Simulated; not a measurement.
Entries from a set of simulations; values are calculated unless marked as measured.

```
Phonon-limited resistivity of Zn-Re-Zn stack of (111) layers
1.0
     2.67619    0.00000    0.00000
    -1.33809    2.31765    0.00000
     0.00000    0.00000   32.78089
Zn Re
2 1
Direct
  0.00000 0.00000 0.16534
  0.66667 0.33333 0.30720
  0.33333 0.66667 0.23627
# method: DFT PBE, scalar-relativistic, plane waves, PAW; PAW set soft_1
# program: unnamed code
# settings of one run: cutoff 420 eV, 12×12×1 k-mesh, Methfessel-Paxton occupations, smearing width 0.2 eV, 24×24×1 scattering mesh, 3×3×1 q-mesh, PAW set soft 1
# cost: 9 runs, 28 min in all on 4 threads of Arm Neoverse V2, shared host (the runs of this entry)
# notes: Values taken over the cell’s volume include its vacuum. The program’s warnings: eigensolver not converged and symmetry narrowed by fft grid. No spin–orbit coupling, which matters for Re. The structure is a hand-built model. By the run’s own test, which takes the component that moves most, the resistivity at 300 K moves by 9 % between its two finest scattering meshes, so it is not converged. In the run quoted no mode is imaginary at the wavevectors of the 3×3×1 mesh; wavevectors off that mesh are interpolated. Only scattering by harmonic phonons counts; impurities, grain boundaries and thermal expansion are left out. [rest of the remark cut]
# run: PBE, q 3×3×1, k 12×12×1, scattering 24×24×1
# coupling constant λ: 0.629
# log mean phonon energy ħω_log: 9.85 meV
# states at the Fermi level: 0.824 states/eV/spin/cell
# sheet resistance at 300 K: 170 Ω per square
# change between its two finest scattering meshes: λ 12 %, resistivity at 300 K 9 %
# time of that run: 6.1 min
```

[Logs are printed without paths, hosts, clocks, repeated set-up lines and the standing remarks that a program may print on its own settings, such as how far it seeks lower states.]

[Hosts, paths, dates, database ids (printed as entryN), source tags and the programs' standing remarks are cut or masked in the printed files.]
